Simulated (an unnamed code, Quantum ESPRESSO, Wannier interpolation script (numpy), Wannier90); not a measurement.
# free-standing triangular Rh monolayer, spacing 2.74 A in the unnamed code and in Quantum ESPRESSO with Wannier90, part 2 of 2

The same cell of free-standing triangular Rh monolayer, spacing 2.74 A goes through two programs. Which numbers are robust?

unnamed code, and Quantum ESPRESSO with Wannier90; PBE, plane waves, spinors with spin–orbit coupling; Wannier interpolation.

So far. Step 4 (Interpolation on dense meshes): On the meshes from coarse to fine the spin Hall component z:xy at 300 K reads 0.877, 0.864 and 0.862 (hbar/e) e²/h. The last step changes it by under 1 %, so at the Fermi energy the sum has settled for this model. Step 5 (The state with spin–orbit coupling, Quantum ESPRESSO): The run ends ferromagnetic, in the typed pattern.

## Step 8: Wannier90

Level of this step: PBE plane-wave DFT on spinors with spin-orbit coupling, PseudoDojo norm-conserving fully relativistic potentials; Wannier functions (Wannier90).

Wannier90 first disentangles the subspace, then fixes the gauge.

File w.win:

```
num_wann = 18
num_bands = 81
exclude_bands = 1-8
dis_win_max = 29.94
dis_froz_max = 1.8
dis_num_iter = 200
dis_conv_tol = 1e-7
dis_mix_ratio = 0.8
num_iter = 200
conv_tol = 1e-6
conv_window = 4
num_print_cycles = 50
guiding_centres = true
spinors = true
spn_formatted = true
write_u_matrices = true
begin projections
f=0.000000,0.000000,0.500000:s;p;d
end projections
begin unit_cell_cart
ang
 2.74000000 0.00000000 0.00000000
 -1.37000000 2.37291000 0.00000000
 0.00000000 0.00000000 14.00000000
end unit_cell_cart
begin atoms_frac
Rh 0.00000000 0.00000000 0.50000000
end atoms_frac
mp_grid = 6 6 1
begin kpoints
 0.0000000000 0.0000000000 0.0000000000
 0.0000000000 0.1666666667 0.0000000000
 0.0000000000 0.3333333333 0.0000000000
 ... (the rest of the uniform mesh)
end kpoints
```

Started as:

```
$ OMP_NUM_THREADS=1 mpirun -n 2 wannier90.x w > wannier90.out
```

Log:

```text
[excerpt: banners, tables of k-points and intermediate centres left out]
                                    SYSTEM
                                    ------
                              Lattice Vectors (Ang)
                    a_1     2.740000   0.000000   0.000000
                    a_2    -1.370000   2.372910   0.000000
                    a_3     0.000000   0.000000  14.000000
                   Unit Cell Volume:      91.02483  (Ang^3)
                        Reciprocal-Space Vectors (Ang^-1)
                    b_1     2.293133   1.323941  -0.000000
[...]
 All done: wannier90 exiting
```

This step gave:

```yaml
gauge_invariant_spread: 16.70 Å²
diagonal_spread: 0.02585 Å²
off_diagonal_spread: 4.760 Å²
total_spread: 21.48 Å²
```

Interpolated by postw90 (geninterp) along a path through the zone, the model misses the run's bands near the Fermi energy by 18 meV r.m.s. (94 meV at most).

## Step 9: Sums over the zone

The same sums are made on Wannier90's model.

A script takes Wannier90's subspace and gauge as they are, with no iterations of its own, and reads the exact spin matrices. Pairs of states closer than 0.02 eV are damped in the spin and orbital sums (the key broadening serves the optics alone). Meshes are rounded to multiples of the Wannier mesh, and the results are averaged over the point group, which imposes its zeros and equalities. The cell holds 14.0 Å along the normal, vacuum included. Logs give S/cm of that cell; tables and results give the sheet's conductance, and components with a current or field along the normal have no meaning. The axis is that of the majority spin, which the programs print as a positive magnetization.

File berry.in:

```
seed = w
model = wannier90
reduce_mesh = true
fermi_energy = -1.19874
temperature = 300
threads = 2
electrons = 9
moments = -0.000 -0.000 1.121
meshes = 66 66 1  150 150 1  222 222 1
outer_window = -6.36 29.94
frozen_window = -6.36 1.8
broadening = 0.05
plane = -0.5 -0.5 -0.0  1 0 0  0 1 0
plane_points = 61
node_window = 0.2
node_mesh = 14
```

Started as:

```
$ python berry.py berry.in
```

Log:

```text
Wannier interpolation of Berry-phase quantities

 bands 81, functions 18, k-points 36 (6 6 1), neighbours 8
 states in the outer window: 61 to 80; frozen: 10 to 14
 subspace: Omega_I = 16.6975 A^2 [...]; least singular value of the projections 1.30e-01; [...]; share on the trial orbitals 0.9908
 total spread 21.4835 A^2
   n      centre (A)                     spread (A^2)
   1    0.3230    0.3081    7.6761     1.4087
   2    0.1232   -0.5530    6.5627     1.4334
   3    0.2669    0.4166    6.3880     1.4336
   4    0.4693   -0.1299    7.6414     1.3613
   5   -0.3504    0.2656    7.3093     1.2868
   6   -0.4587   -0.1642    7.6080     1.3493
[...]
sums are averaged over 24 operations of the point group (12 with time reversal)
 Fermi level of the model for 9 electrons at 300 K: -1.2146 eV (-16 meV from the typed one)
 model ready after 1 s

 anomalous Hall conductivity at the Fermi level (S/cm)
   mesh            T = 0: yz          zx          xy    |  T: yz          zx          xy       seconds   points summed
   66   66    1          0.0         0.0      -159.0  |         0.0         0.0      -140.4       1.2      4356
  150  150    1          0.0         0.0      -104.4  |         0.0         0.0       -84.4       0.7      2340
  222  222    1          0.0         0.0       -90.7  |         0.0         0.0       -70.1       1.4      4788
 mesh 66 66 1: spin Hall z:xy x:yz y:zx     246.8      -0.1      12.1; orbital     727.9    -192.3    -280.7; Nernst   0.000   0.000  -1.443
 mesh 150 150 1: spin Hall z:xy x:yz y:zx     240.3      -0.1      12.3; orbital     732.6    -192.2    -279.5; Nernst   0.000   0.000  -1.250
 mesh 222 222 1: spin Hall z:xy x:yz y:zx     241.7      -0.1      12.3; orbital     732.8    -192.2    -279.6; Nernst   0.000   0.000  -1.118
 largest part removed by the averaging on the shifted mesh 66 66 1 (noise of model and mesh): ahc 0, shc 83, ohc 838

 at the Fermi level, T = 300 K: states below 9.000, density of states 2.353 /eV a cell
 anomalous Nernst conductivity yz zx xy (A/(m K)):     0.000     0.000    -1.118
 plasma energies xx yy zz (eV):    4.438    4.438    0.000
 spin moment of the model (muB):    0.000    0.000    1.284
 orbital moment about the atoms (muB):   0.0000   0.0000   0.0930
 spin Hall conductivity ((hbar/e) S/cm); rows current, columns field
   x         0.0        0.0        0.0
             0.0        0.0       -0.1
             0.0      -12.3        0.0
   y         0.0        0.0        0.1
             0.0        0.0        0.0
            12.3        0.0        0.0
   z         0.0      241.7        0.0
          -241.7        0.0        0.0
             0.0        0.0        0.0
 orbital (atom-centred) Hall conductivity ((hbar/e) S/cm); rows current, columns field
   x         0.0        0.0        0.0
             0.0        0.0     -192.2
             0.0      279.6        0.0
   y         0.0        0.0      192.2
             0.0        0.0        0.0
          -279.6        0.0        0.0
   z         0.0      732.8        0.0
          -732.8        0.0        0.0
             0.0        0.0        0.0
[...]
curvature map on 61 x 61 points: largest |Omega| x y z (A^2)        0.7        0.9      265.2

 touching points of neighbouring bands within 0.2 eV: 0 found (0 s; the search isn't exhaustive)
    k (fractional)              lower band  E-EF (eV)  Chern number

 done after 5 s
```

Wall time 5.9 s (2 threads); peak memory 0.2 GiB.

The model follows the run's bands within 1.5 eV of the Fermi energy to 18 meV r.m.s. and 94 meV at worst, inside the 50 and 400 meV that were set as limits.

On the meshes from coarse to fine the Hall conductance at 300 K reads -0.508, -0.305 and -0.253 e²/h. The last step changes it by about 20 %, so the sum is not converged.

On the meshes from coarse to fine the spin Hall component z:xy at 300 K reads 0.892, 0.868 and 0.873 (hbar/e) e²/h. The last step changes it by under 1 %, so at the Fermi energy the sum has settled for this model.

## Step 10: The two chains compared

Potentials: norm-conserving in the unnamed code, norm-conserving in Quantum ESPRESSO (the same PseudoDojo files). Cutoffs 960 and 1020.4 eV, self-consistent meshes 9×9×1 and 9×9×1, smearing 0.05 and 0.05 eV.

```tsv
quantity	unnamed code	Quantum ESPRESSO
Hall conductivity, xy (e²/h)	-0.385	-0.253
Nernst conductivity, xy (nA/K)	-1.565	-1.565
spin Hall conductivity ((hbar/e) e²/h)	0.862	0.873
miss along the path near the Fermi energy, r.m.s. (eV)	0.01626	0.0175
```

The runs together. Anomalous Hall conductivity against shift of the Fermi energy, zero at the neutral filling:

```tsv
shift of the Fermi energy (eV)	unnamed code (e²/h)	Quantum ESPRESSO (e²/h)
-1.50	-1.05	-1.15
-1.40	-1.01	-0.92
-1.30	-0.545	-0.397
-1.20	0.867	0.791
-1.10	0.572	0.751
-1.00	-0.985	-0.884
-0.90	-1.80	-2.01
-0.80	-2.17	-2.21
-0.65	-2.41	-0.858
-0.55	-1.36	-1.12
-0.45	-0.269	-0.217
-0.35	-0.56	-0.748
-0.25	-0.85	-0.934
-0.15	-0.849	-0.888
-0.05	-0.594	-0.596
0.00	-0.385	-0.253
0.05	-0.023	-0.017
0.15	0.793	0.753
0.25	-0.425	-0.237
0.35	0.682	1.02
0.45	0.493	0.555
0.55	0.849	0.892
0.65	1.22	1.28
0.80	0.987	1.05
0.90	0.886	0.892
1.00	0.714	0.705
1.10	0.527	0.513
1.20	0.399	0.387
1.30	0.314	0.304
1.40	0.259	0.252
1.50	0.22	0.215
```

## Step 11: What came out

```json
{
  "Hall conductivity, xy, the unnamed code": "-0.385 e²/h",
  "Hall conductivity, xy, Quantum ESPRESSO": "-0.253 e²/h",
  "spin Hall conductivity, the unnamed code": "0.862 (hbar/e) e²/h",
  "spin Hall conductivity, Quantum ESPRESSO": "0.873 (hbar/e) e²/h"
}
```

What this shows: The Hall conductivities, -0.385 and -0.253, differ by 34 % of the larger, more than the last mesh step of either sum. The cause can lie in the models or in the self-consistent states themselves; these runs don't tell which. The spin Hall conductivities, 0.862 and 0.873, differ by 1.3 % of the larger. A shift of the Fermi energy by ±0.1 eV moves the largest component of the unnamed-code model between -0.77 and 0.542 e²/h, so doping, disorder or another functional can change it much. Leaving out the off-diagonal position elements (the tight-binding limit) moves the Hall vector by 7.5 %. In doubt for Quantum ESPRESSO: the Hall value (not converged in the mesh). Over the scan the two curves (xy) lie furthest apart at a shift of -0.65 eV (-2.41 against -0.858), which is 56 % of the larger curve's peak. Both models are summed by one script on like meshes, so this tests the states and the Wannier functions, not the sum. The spin operators differ too: projected for the unnamed code, exact for Quantum ESPRESSO. The self-consistent runs give net moments of 1.20 and 1.20 μB a cell. In the results only the spin Hall component with the spin along the moments is given; where spin–orbit splittings are small, it also hangs on the damping of close pairs (0.02 eV here). Only the intrinsic part is computed; wherever there are carriers, scattering adds side-jump and skew parts of either sign. The typed magnetic state was kept; it was not shown to be the lowest, and a real sample may order otherwise. The atoms were not relaxed.

[Logs and program files are shortened in this print: banners, set-up blocks, solver, clock and traceback lines can be left out without a mark of their own.]

[Logs are printed without paths, hosts, clocks, repeated set-up lines and the standing remarks that a program may print on its own settings, such as how far it seeks lower states.]

[Hosts, paths, dates, database ids (printed as entryN), source tags and the programs' standing remarks are cut or masked in the printed files.]

[Where a cell is said to come from a database of computed structures, the database is the Materials Project.]

[Lattice constants of own cells that a recipe calls measured were typed without a cited source.]

[This study's Quantum ESPRESSO runs used version 7.5.]
